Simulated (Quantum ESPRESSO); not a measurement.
# Tunnel barriers of the cubic perovskite type: gap and decay constant of 5 compounds

Does a wider gap make a better tunnel barrier, and where in the zone does the slowest state leak through?

Set-up. Quantum ESPRESSO 7.5 (pw.x, pwcond.x with ikind = 0), PBE with GBRV files. Lattice constants step by 3 %; the row is the one of least energy. κ is the slowest decay along [001] at mid-gap among three points across the current; slopes come from the two neighbouring lattice constants. m* is the mass that a two-band model, κ = 0.5123 √(m* E_g/4), would need.

The runs side by side:

| compound | a (Å) | gap (eV) | κ (1/Å) | at k across | m* | d ln E_g/d ln a | d ln κ/d ln a |
| --- | --- | --- | --- | --- | --- | --- | --- |
| LiZnF3 | 4.070 | 3.18 | 0.405 | (0, 0) | 0.79 | −0.2 | −1.1 |
| LiMgBr3 | 5.282 | 2.81 | 0.245 | (0, 0) | 0.33 | −3.0 | −2.2 |
| NaGeF3 | 4.434 | 1.73 | 0.164 | (1/2, 1/2) | 0.24 | +12.6 | +6.3 |
| KMgI3 | 5.928 | 1.12 | 0.143 | (0, 0) | 0.28 | −4.8 | −3.4 |
| NaBeBr3 | 5.025 | 0.93 | 0.154 | (0, 0) | 0.39 | −4.3 | −4.7 |

**Reading.** Gaps run from 0.93 to 3.18 eV and κ from 0.143 (KMgI3) to 0.405 1/Å (LiZnF3). The rows are too few for a correlation. The two-band mass spans 0.24 to 0.79. The slowest decay lies at (0, 0) in 4 and (1/2, 1/2) in 1 of the compounds. Stretching narrows the gap in 4 and widens it in 1; κ changes in the same sense as the gap in 5 of 5. By hand, 10 Å of LiZnF3 pass exp(−2 × 0.405 × 10) = 0.000304 of that channel.

**Limits.** The structure type is imposed and its stability untested; many of these compounds are model structures or distort in reality. Local and semilocal gaps and decay constants are too small, and spin-orbit coupling is left out. The lattice constant is the nearest on the grid, up to half a step from the minimum. Rows were grouped by gap. Of 61 compounds run in this type, 5 at this level had their minimum inside the range and sound runs about it; the others are left out.

Wall times in the study that this comes from, which may hold more runs than are used here (PBE, 5 atoms), on shared hosts:

| program | run | formula | k-mesh | cutoff | hardware | runs | wall time |
| --- | --- | --- | --- | --- | --- | --- | --- |
| Quantum ESPRESSO's pw.x | SCF | LiZnF3 | 6×6×6 | 40 Ry | 2 MPI ranks of AMD EPYC 9R45 (Zen 5) | 3 | 4.2 to 4.4 s each |
| Quantum ESPRESSO's pwcond.x | complex bands | LiZnF3 | – | – | 2 MPI ranks of AMD EPYC 9R45 (Zen 5) | 3 | 36 to 43 s each |
| Quantum ESPRESSO's pw.x | SCF | LiMgBr3 | 6×6×6 | 40 Ry | 4 MPI ranks of AMD EPYC 9R45 (Zen 5) | 3 | 4.3 to 6.4 s each |
| Quantum ESPRESSO's pwcond.x | complex bands | LiMgBr3 | – | – | 4 MPI ranks of AMD EPYC 9R45 (Zen 5) | 3 | 2.1 to 2.7 min each |
| Quantum ESPRESSO's pw.x | SCF | NaGeF3 | 6×6×6 | 40 Ry | 2 MPI ranks of Intel Xeon Platinum 8488C (Sapphire Rapids) | 3 | 8.6 to 9.6 s each |
| Quantum ESPRESSO's pwcond.x | complex bands | NaGeF3 | – | – | 2 MPI ranks of Intel Xeon Platinum 8488C (Sapphire Rapids) | 3 | 2.1 to 2.6 min each |
| Quantum ESPRESSO's pw.x | SCF | KMgI3 | 6×6×6 | 40 Ry | 4 MPI ranks of Arm Neoverse V2 | 3 | 19 to 23 s each |
| Quantum ESPRESSO's pwcond.x | complex bands | KMgI3 | – | – | 4 MPI ranks of Arm Neoverse V2 | 3 | 7.5 to 11 min each |
| Quantum ESPRESSO's pw.x | SCF | NaBeBr3 | 6×6×6 | 40 Ry | 4 MPI ranks of Intel Xeon Platinum 8488C (Sapphire Rapids) | 3 | 8.7 to 9.4 s each |
| Quantum ESPRESSO's pwcond.x | complex bands | NaBeBr3 | – | – | 4 MPI ranks of Intel Xeon Platinum 8488C (Sapphire Rapids) | 3 | 5.5 to 6.7 min each |

Each time is that of one step. Some steps read the files of earlier runs, which need not all be listed here.
